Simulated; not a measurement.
# Stack of V2COS MXene under W2NCl2 MXene, shifted by a third of the diagonal in a perpendicular field, part 2 of 3

Wanted: the out-of-plane response of the stack of V2COS MXene under W2NCl2 MXene, shifted by a third of the diagonal. A positive field points along +c.

Plane-wave DFT, LDA, built-in PAW.

So far. Step 2 (Relaxing the slab): The lattice constant a goes from 3.033 to 2.899 Å.

**3. Single point, field 0, start network**

A sawtooth potential applies the field, turning back in the middle of the vacuum. With the dipole correction the typed value is the field outside the slab. The induced dipole is small, so the SCF threshold is tight.

The cell differs from the one that the last finished run ended in (c 59.023 → 32.204 Å).

The input, input.yaml:

```yaml
crystal:
  lattice:
    - [2.8993384656, 0.0, 0.0]
    - [-1.4496692328, 2.5109007654, 0.0]
    - [0.0, 0.0, 32.2036960035]
  atoms:
    - { symbol: S, position: [0.3333333333, 0.6666666667, 0.2794710271] }
    - { symbol: V, position: [0.6666666667, 0.3333333333, 0.3295663366] }
    - { symbol: C, position: [0.0, 0.0, 0.3630620599] }
    - { symbol: V, position: [0.3333333333, 0.6666666667, 0.3991772479] }
    - { symbol: O, position: [0.6666666667, 0.3333333333, 0.4303678754] }
    - { symbol: Cl, position: [0.6666666667, 0.3333333333, 0.5198629596] }
    - { symbol: W, position: [0.0, 0.0, 0.5759647837] }
    - { symbol: "N", position: [0.3333333333, 0.6666666667, 0.6201135773] }
    - { symbol: W, position: [0.6666666667, 0.3333333333, 0.6636868793] }
    - { symbol: Cl, position: [0.0, 0.0, 0.7205289729] }
kpoints:
  mp_grid: { grid: [18, 18, 1] }
  band_path:
    path: [[0, 0, 0], [0.5, 0, 0], [0.33333333, 0.33333333, 0], [0, 0, 0]]
    npoints: 16
hamiltonian:
  xc: lda
scf:
  occupations: { method: fermi_dirac, width: 0.05 }
  convergence: { dr2_threshold: 1.0e-10 }
efield:
  axis: 3
  dipole_correction: true
  ramp_position: 0.97
  ramp_width: 0.06
  amplitude: 0
output:
  dos: { projected: true, e_range: [-6, 5] }
  bader: true
  write_potential: true
  write_density: true
  volumetric_format: npy
  elf: true
```

Launch:

```
> dft run input.yaml --threads 4 --pin off --max-ram 12288MiB --backend cpu --events-out ev --progress --plain --runs-dir out
```

Numbers of over 12 decimals in the logs are rounded to 6 here.

The program printed:

```text
[...]
Crystal: 10 atoms, lattice volume = 234.441 Å³
Basis set: ecut = 420 eV, 4571 PW (Γ)
Bands: 55, of which v1, the nominal top of the filled ones, is band 45 counted from 1 (44 counted from 0)
Symmetry: 6 space group operations
[...]
k-points: 37 of 324 (time reversal used)
[...]
SCF iter   1: F=—  HF=-30114.989864 eV  |F-HF|=—  |Δ(HF+E_count)|=         —  Δρ=1.89e-2  dr2=1.58e1  ethr=1.77e-3  p=0.041 e·Å  D=3.17e-2 V/Å  ΔV_dip=-1.02 eV  dr2_dipole=5.14e0  V_vac-E_F(+/−)=4.62/5.64 eV  ⟨swp⟩=9.1  Hψ=10797  notcnv=0  defer=3
efield: sawtooth ramp at fractional position 0.9700 (set: `efield.ramp_position`, or a place that a band, a saddle search or an elastic batch's reference lends), width 0.0600; the density the first Hamiltonian is built on has a dipole p = 0.041 e·Å; the dipole correction subtracts the counter field D = 3.17e-2 V/Å, which shifts the + side's vacuum level by -1.02 eV against the − side's; the planar-averaged density in the ramp window peaks in size at 2.7e-5 e/Å³
[...]
SCF iter   2: F=—  HF=-30114.858699 eV  |F-HF|=—  |Δ(HF+E_count)|=   1.31e-1  Δρ=2.13e-2  dr2=7.85e0  ethr=1.77e-3  p=0.064 e·Å  D=4.95e-2 V/Å  ΔV_dip=-1.60 eV  dr2_dipole=1.15e0  V_vac-E_F(+/−)=3.81/5.41 eV  ⟨swp⟩=2.8  Hψ=3192  notcnv=0  defer=54
[...]
SCF iter  12: F=-30114.702908 eV  HF=-30114.702908 eV  |F-HF|=1.82e-11  |Δ(HF+E_count)|=  3.35e-10  Δρ=1.21e-7  dr2=4.02e-11  ethr=1.00e-12  p=0.056 e·Å  D=4.36e-2 V/Å  ΔV_dip=-1.40 eV  dr2_dipole=6.65e-12  V_vac-E_F(+/−)=4.06/5.46 eV  ⟨swp⟩=9.5  Hψ=8269  notcnv=0
the search or the solves at the SCF's close seem to have found levels that the self-consistency loop had missed (the run counts 1). By its estimate they hold under 1e-12 electrons; where the run keeps them, the occupations were computed again with them
SCF 1 converged in 12 iterations: F = -30114.702908 eV  dr2 = 4.02e-11
[...]
NSCF: frozen V_eff on 49 k-points
efield: sawtooth ramp at fractional position 0.9700 (kept from the solve that this one continues, or follows in the run), width 0.0600; the density the first Hamiltonian is built on has a dipole p = 0.056 e·Å; the dipole correction subtracts the counter field D = 4.36e-2 V/Å, which shifts the + side's vacuum level by -1.40 eV against the − side's; the planar-averaged density in the ramp window peaks in size at 2.1e-6 e/Å³
[...]
SCF converged after 12 iterations
Free energy (F): -30114.702908 eV
[...]
Internal energy: -30114.665078 eV  (E = F + TS)
E sigma→0 (E₀):  -30114.683993 eV
Entropy (-TS):   -0.037830 eV (-3.783 meV/atom)
Fermi energy:    5.569179 eV
Dipole field:    D = 0.043590 V/Å  (p = 0.056475 e·Å, saw-weighted, corrected)
Work function:   Φ+ = 4.0581 eV   Φ− = 5.4618 eV
Levels:          The Fermi level and band energies are counted from a zero that moves with the ramp; work functions are not
[...]
--- Band table (eV; the first three rows and the last of 37) ---
  k-point 0: bands = [... 41 lower, 4.4379, 4.7669, 4.7669, 5.4460, 5.4460, 5.5763, 6.0382, 6.0382, ... 6 higher]
  k-point 1: bands = [... 41 lower, 4.5716, 4.6109, 4.6797, 5.3769, 5.4061, 5.5373, 5.9960, 6.1179, ... 6 higher]
  k-point 2: bands = [... 41 lower, 4.5161, 4.6427, 4.7270, 5.0802, 5.2613, 5.7657, 5.9145, 6.1795, ... 6 higher]
  k-point 36: bands = [... 41 lower, 4.9244, 5.1482, 5.1858, 5.7730, 5.9719, 6.5994, 6.9593, 6.9781, ... 6 higher]
--- Bader charges: 10 sites ---
  site symbol  charge [e]  shift [e]
     0      S     -0.5698     0.0014
     1      V      1.3473     0.0018
     2      C     -1.5186     0.0010
     3      V      1.7154     0.0004
     4      O     -1.0519     0.0011
     5     Cl     -0.4660     0.0019
     6      W      1.2829     0.0037
     7      N     -1.4871     0.0035
     8      W      1.2720     0.0035
     9     Cl     -0.5242     0.0017
  estimated error of the sums over rays = 8.7e-4 e
```

The job ended after 29 s (4 threads of AMD EPYC 9R14 (Zen 4), shared host; peak memory 1 GiB; 1.9 min of CPU time).

This step gave:

| Item | Value |
| --- | --- |
| energy at zero smearing | -30114.6840 eV |
| work function, upper face | 4.058 eV |
| work function, lower face | 5.462 eV |
| dipole along the normal | 0.05648 e·Å |
| step between the vacuum levels | -1.404 eV |

Running mean over a fixed 2.5 Å (it still follows the layers) of the planar mean; the ramp of the sawtooth is left out. Electron's electrostatic potential energy less the Fermi level against z:

```csv
z (Å),electron's electrostatic potential energy less the Fermi level (eV)
4,5.46
5,5.46
6,5.43
7,4.70
8,-0.656
9,-5.82
10,-9.95
11,-10.6
12,-11.5
13,-10.1
14,-4.22
15,0.799
16,-2.87
17,-8.75
18,-13.9
19,-13.9
20,-12.4
21,-13.9
22,-13.8
23,-8.22
24,-3.09
25,2.82
26,4.01
27,4.06
28,4.06
```

The density of states has structure finer than the step of the table below, so its rows give means over 0.25 eV, whole bins alone (the curve runs from -6 to 1.99 eV). Peaks (eV: height): -2.690: 12.2, 0.670: 12.7, 0.920: 14.5, 1.310: 12.2, 1.420: 16.0, 1.500: 17.7, 1.720: 11.9.

Density of states against energy, zero at the Fermi level; means over each step:

energy (eV), density of states (states/eV a cell) and a bar from the least value:
```
    -5.75        8.5 ###################
    -5.50        8.1 ##################
    -5.25        7.0 ##############
    -5.00        5.8 ##########
    -4.75        7.1 ##############
    -4.50        6.5 ############
    -4.25        4.8 #######
    -4.00        5.5 #########
    -3.75        7.1 ###############
    -3.50        7.2 ###############
    -3.25        5.2 ########
    -3.00        3.5 ###
    -2.75        4.5 ######
    -2.50        3.6 ###
    -2.25        4.4 #####
    -2.00        3.1 #
    -1.75        3.8 ####
    -1.50        2.7 
    -1.25        3.0 #
    -1.00        4.7 #######
    -0.75        3.9 ####
    -0.50        4.2 #####
    -0.25        4.2 #####
     0.00        4.0 ####
     0.25        4.3 #####
     0.50        4.8 #######
     0.75        8.2 ##################
     1.00        7.6 ################
     1.25        6.4 ############
     1.50       11.8 ##############################
     1.75        9.5 ######################
```

Projected DOS per atom over height of the atomic layer and energy from the Fermi level. Layers: S V C V O Cl W N W Cl from below.

Ten even steps from '0' (0.04 states/eV) to '9' (3.46 states/eV), each cell a mean:
```
1916102020
1707005050
0203003030
0509002020
0203002010
0102002020
0101003030
0102001020
1101002020
0100001010
1100001020
2100002020
4110100000
2100000000
2211211011
2221321002
2221210001
1111210001
1223510001
1112310001
2131321312
1011331313
```
Columns: height of the atomic layer (Å) from 9 to 23.2 (not evenly spaced); rows upwards: energy from the Fermi level (eV) from -5.96 to 1.96.

Electronic bands along the path, in eV, zero at the Fermi level:

```csv
point,band 41,band 42,band 43,band 44,band 45,band 46,band 47,band 48
Γ,-1.20,-1.13,-0.80,-0.80,-0.12,-0.12,0.01,0.47
halfway,-2.06,-1.24,-1.20,-0.87,-0.33,0.27,0.32,0.64
M,-2.50,-1.50,-1.14,0.63,0.93,1.09,1.44,1.53
halfway,-2.84,-1.58,-0.47,0.68,0.73,0.80,0.87,1.50
K,-1.31,-0.64,-0.42,-0.38,0.20,0.40,1.03,1.39
halfway,-2.33,-2.06,-1.33,-0.52,-0.48,-0.10,0.92,1.25
Γ,-1.20,-1.13,-0.80,-0.80,-0.12,-0.12,0.01,0.47
```

Valence density in the ca plane at fractional y = 0.333, with atoms of V and O and Cl and W within 0.2 Å of it. It is the smooth field of the valence electrons, not physical close to the nuclei.

Ten steps, logarithmic in the rise over the least value, from '0' (0 e/Å³) to '9' (14 e/Å³), each cell a mean:
```
00000000000000000112223465322223454210134544
00000000000000000011224798522123677421245454
00000000000000000001124899621124787521245245
00000000000000000011224788522123676411245554
00000000000000000112223455332223343210124443
00000000000000000123332222333333221100012222
00000000000000000123332222333333211000001122
00000000000000000123332222333333221100012332
```
Columns run along c (16.0 Å, from fractional 0.06 to 0.55 of the cell), rows up along a (2.9 Å). Atoms in or near the plane, at fractional coordinates: V at (0.33, 0.67), O at (0.43, 0.67), Cl at (0.52, 0.67).

ELF in the ca plane at fractional y = 0.333, with atoms of V and O and Cl and W within 0.2 Å of it. It is the smooth field of the valence electrons, not physical close to the nuclei.

Ten even steps from '0' (0.00) to '9' (0.88), each cell a mean:
```
32453243115898402899985233223225762245532000
15886222148779613997786334211257466221100000
16887211158559713995477444211266157310000000
24786222137889613998886333211247675222110000
42342353114787302799984233224324652356642100
73124773111232100245542243246632332589985200
85336873221000000011111353257742333589986310
73113673111243100356642243246532332489875200
```
Columns run along c (16.0 Å, from fractional 0.30 to 0.80 of the cell), rows up along a (2.9 Å). Atoms in or near the plane, at fractional coordinates: V at (0.33, 0.67), O at (0.43, 0.67), Cl at (0.52, 0.67), W at (0.66, 0.67).

Electrostatic potential energy in the ca plane at fractional y = 0.333, with atoms of V and O and Cl and W within 0.2 Å of it. With pseudopotentials it is smooth inside the atoms' cores, unlike the true potential.

Ten even steps from '0' (-36 eV) to '9' (11 eV), each cell a mean:
```
99999999999999999998887423588888767999984236
99999999999999999999984222378887201799950003
99999999999999999999983233268987100699840002
99999999999999999999985222378888312799961004
99999999999999999998887434688877778999986457
99999999999999999987678877887755789999998888
99999999999999999986678888877644789999999988
99999999999999999987778777888766789999998888
```
Columns run along c (16.0 Å, from fractional 0.06 to 0.55 of the cell; values clipped at the 3rd and 97th percentile), rows up along a (2.9 Å). Atoms in or near the plane, at fractional coordinates: V at (0.33, 0.67), O at (0.43, 0.67), Cl at (0.52, 0.67).

The work function of the upper face is 4.06 eV.

**4. Single point, field 0.1 V/Å**

Edit input.yaml of step 3 so:

```diff
@@ -29,8 +29,6 @@
   dipole_correction: true
-  ramp_position: 0.97
-  ramp_width: 0.06
-  amplitude: 0
+  ramp_position: 0.9603
+  ramp_width: 0.0786
+  amplitude: 0.1
 output:
-  dos: { projected: true, e_range: [-6, 5] }
-  bader: true
   write_potential: true
@@ -38,2 +36 @@
   volumetric_format: npy
-  elf: true
```

The program printed:

```text
[...]
Crystal: 10 atoms, lattice volume = 234.441 Å³
Basis set: ecut = 420 eV, 4571 PW (Γ)
Bands: 55, of which v1, the nominal top of the filled ones, is band 45 counted from 1 (44 counted from 0)
Symmetry: 6 space group operations
[...]
k-points: 37 of 324 (time reversal used)
[...]
k-point 0: bands = [... 41 lower, 4.4363, 4.7641, 4.7641, 5.4436, 5.4436, 5.5731, 6.0337, 6.0337, ... 6 higher]
  k-point 1: bands = [... 41 lower, 4.5699, 4.6077, 4.6766, 5.3733, 5.4039, 5.5350, 5.9920, 6.1143, ... 6 higher]
  k-point 2: bands = [... 41 lower, 4.5124, 4.6408, 4.7253, 5.0765, 5.2597, 5.7637, 5.9108, 6.1759, ... 6 higher]
  k-point 36: bands = [... 41 lower, 4.9240, 5.1478, 5.1831, 5.7686, 5.9690, 6.5959, 6.9538, 6.9776, ... 6 higher]
[key lines of the parts left out:]
SCF converged after 13 iterations
Free energy (F): -30114.711825 eV
Fermi energy:    5.566729 eV
Dipole field:    D = 0.094060 V/Å  (p = 0.121865 e·Å, saw-weighted, corrected)
```

It took 17 s on 4 threads; peak memory 0.98 GiB; 68 s of CPU time.

The dipole is 0.122 e·Å, 0.0654 e·Å from its value without field.

**5. Atoms held, field -0.1 V/Å**

Edit input.yaml of step 4 so:

```diff
@@ -31,3 +31,3 @@
   ramp_width: 0.0786
-  amplitude: 0.1
+  amplitude: -0.1
 output:
```

The program printed:

```text
[...]
Crystal: 10 atoms, lattice volume = 234.441 Å³
Basis set: ecut = 420 eV, 4571 PW (Γ)
Bands: 55, of which v1, the nominal top of the filled ones, is band 45 counted from 1 (44 counted from 0)
Symmetry: 6 space group operations
[...]
k-points: 37 of 324 (time reversal used)
[...]
k-point 0: bands = [... 41 lower, 4.4378, 4.7680, 4.7680, 5.4467, 5.4467, 5.5778, 6.0409, 6.0409, ... 6 higher]
  k-point 1: bands = [... 41 lower, 4.5716, 4.6124, 4.6811, 5.3789, 5.4066, 5.5379, 5.9983, 6.1198, ... 6 higher]
  k-point 2: bands = [... 41 lower, 4.5181, 4.6429, 4.7269, 5.0822, 5.2612, 5.7661, 5.9165, 6.1813, ... 6 higher]
  k-point 36: bands = [... 41 lower, 4.9232, 5.1468, 5.1867, 5.7757, 5.9730, 6.6011, 6.9631, 6.9768, ... 6 higher]
[key lines of the parts left out:]
SCF converged after 14 iterations
Free energy (F): -30114.700531 eV
Fermi energy:    5.569902 eV
Dipole field:    D = -0.006903 V/Å  (p = -0.008943 e·Å, saw-weighted, corrected)
```

The job ended after 18 s (4 threads; peak memory 0.96 GiB; 69 s of CPU time).

The dipole is -0.00894 e·Å, -0.0654 e·Å from its value without field.

**6. Atoms held, field 0.5 V/Å**

Edit input.yaml of step 5 so:

```diff
@@ -29,5 +29,5 @@
   dipole_correction: true
-  ramp_position: 0.9603
-  ramp_width: 0.0786
-  amplitude: -0.1
+  ramp_position: 0.9095
+  ramp_width: 0.18
+  amplitude: 0.5
 output:
```

The program printed:

```text
[...]
Crystal: 10 atoms, lattice volume = 234.441 Å³
Basis set: ecut = 420 eV, 4571 PW (Γ)
Bands: 55, of which v1, the nominal top of the filled ones, is band 45 counted from 1 (44 counted from 0)
Symmetry: 6 space group operations
[...]
k-points: 37 of 324 (time reversal used)
[...]
k-point 0: bands = [... 41 lower, 4.4268, 4.7501, 4.7501, 5.4312, 5.4312, 5.5575, 6.0130, 6.0130, ... 6 higher]
  k-point 1: bands = [... 41 lower, 4.5599, 4.5919, 4.6613, 5.3556, 5.3919, 5.5229, 5.9731, 6.0969, ... 6 higher]
  k-point 2: bands = [... 41 lower, 4.4945, 4.6303, 4.7158, 5.0588, 5.2503, 5.7525, 5.8932, 6.1587, ... 6 higher]
  k-point 36: bands = [... 41 lower, 4.9196, 5.1436, 5.1694, 5.7480, 5.9544, 6.5790, 6.9292, 6.9731, ... 6 higher]
[key lines of the parts left out:]
SCF converged after 13 iterations
Free energy (F): -30114.812875 eV
Fermi energy:    5.553976 eV
Dipole field:    D = 0.295911 V/Å  (p = 0.383384 e·Å, saw-weighted, corrected)
```

It took 18 s on 4 threads; peak memory 0.98 GiB; 68 s of CPU time.

The dipole is 0.383 e·Å, 0.327 e·Å from its value without field.

**7. Single point, field -0.3 V/Å**

Edit input.yaml of step 6 so:

```diff
@@ -29,6 +29,8 @@
   dipole_correction: true
-  ramp_position: 0.9095
-  ramp_width: 0.18
-  amplitude: 0.5
+  ramp_position: 0.958
+  ramp_width: 0.083
+  amplitude: -0.3
 output:
+  dos: { projected: true, e_range: [-6, 5] }
+  bader: true
   write_potential: true
@@ -36 +38,2 @@
   volumetric_format: npy
+  elf: true
```

The program printed:

```text
[...]
Crystal: 10 atoms, lattice volume = 234.441 Å³
Basis set: ecut = 420 eV, 4571 PW (Γ)
Bands: 55, of which v1, the nominal top of the filled ones, is band 45 counted from 1 (44 counted from 0)
Symmetry: 6 space group operations
[...]
k-points: 37 of 324 (time reversal used)
[...]
--- Bader charges: 10 sites ---
  site symbol  charge [e]  shift [e]
     0      S     -0.5583     0.0014
     1      V      1.3479     0.0018
     2      C     -1.5185     0.0010
     3      V      1.7153     0.0004
     4      O     -1.0519     0.0011
     5     Cl     -0.4660     0.0019
     6      W      1.2827     0.0037
     7      N     -1.4866     0.0035
     8      W      1.2693     0.0035
     9     Cl     -0.5340     0.0017
  estimated error of the sums over rays = 8.1e-4 e
[key lines of the parts left out:]
SCF converged after 14 iterations
Free energy (F): -30114.715408 eV
Fermi energy:    5.569951 eV
Dipole field:    D = -0.107942 V/Å  (p = -0.139850 e·Å, saw-weighted, corrected)
```

Elapsed: 32 s, on 4 threads; peak memory 1 GiB; 2.1 min of CPU time.

The dipole is -0.140 e·Å, -0.196 e·Å from its value without field.

**8. Response, atoms held**

This step: plane-wave DFT, LDA, built-in PAW; response to a field along the normal, atoms held.

The dipoles give the slope, and the difference of two potentials shows where the field is screened.

This step gave:

- equivalent conductor thickness p/(ε₀AE): 16.26 Å
- distance between the outer atoms: 14.20 Å

Table of dipole of the cell by applied field:

```csv
applied field (V/Å),dipole of the cell (e·Å)
-0.300,-0.140
-0.100,-0.00894
0.000,0.0565
0.100,0.122
0.500,0.383
```

Local field over the applied field, running mean. From the potentials at -0.1 and 0.1 V/Å; running mean over 2.5 Å. The local field over applied field by z:

```csv
z (Å),local field over applied field
5,0.997
6,0.970
7,0.808
8,0.468
9,0.143
10,0.0258
11,0.0167
12,0.00547
13,1.0e-4
14,-0.00356
15,-0.00228
16,-0.00177
17,-7.0e-4
18,0.00237
19,0.00225
20,-0.00447
21,0.0185
22,0.0390
23,0.132
24,0.411
25,0.767
26,0.958
27,0.995
28,0.999
```

The induced electron density oscillates, so the rows of the table below give means over windows of 1 Å about each position, cut where the curve ends. Its maxima inside the range that stand out by 2 % of the span (Å: e/Å³ per V/Å): 8.1: 0.00370, 9.1: 0.00114, 10.6: 7.8e-4, 11.6: 1.4e-4, 12.8: 3.2e-4, 14.5: 3.8e-5, 20.1: 1.7e-4, 22.4: 9.7e-4. Its minima: 8.8: 8.9e-4, 10.0: -8.3e-4, 11.0: -1.2e-4, 12.2: -1.6e-4, 13.3: -1.2e-4, 18.5: -1.6e-4, 21.6: -0.00103, 24.2: -0.00381.

Electrons, planar mean, per unit field. Induced electron density against z; means over each step:

z (Å), induced electron density (e/Å³ per V/Å) and a bar from the least value:
```
        5    0.00002 ###############
        6    0.00016 ################
        7    0.00124 #####################
        8    0.00314 ##############################
        9    0.00105 ####################
       10   -0.00036 #############
       11    0.00022 ################
       12   -0.00002 ###############
       13    0.00009 ###############
       14   -0.00002 ###############
       15    0.00001 ###############
       16   -0.00002 ###############
       17    0.00001 ###############
       18   -0.00003 ###############
       19    0.00000 ###############
       20    0.00012 ###############
       21   -0.00029 #############
       22   -0.00006 ###############
       23   -0.00040 #############
       24   -0.00309 
       25   -0.00153 ########
       26   -0.00023 ##############
       27   -0.00003 ###############
       28    0.00000 ###############
```

By hand: between -0.1 and 0.1 V/Å the dipole changes by 0.1308 e·Å, a slope of 0.6540 e·Å²/V. A perfect conductor of thickness t has p = ε₀AEt, so t = 180.95 × 0.6540 / 7.280 = 16.26 Å (e/ε₀ = 180.95 V·Å, A in Å²).

The induced dipole is that of a conductor 16.26 Å thick.

(Part 2 of 3 ends here.)

[Logs are printed without paths, hosts, clocks, repeated set-up lines and the standing remarks that a program may print on its own settings, such as how far it seeks lower states.]

[Hosts, paths, dates, database ids (printed as entryN), source tags and the programs' standing remarks are cut or masked in the printed files.]

[Maps of the electrostatic potential energy from the program leave out the sawtooth potential of an applied field or a dipole correction, so their vacuum need not be flat; planar profiles and work functions include it.]

[The density of states shown here was stored with 400 of the rows of the run's finer table, so its peaks can read low, often by over a quarter, or be missed, and its means over a window can be off by a tenth or more.]
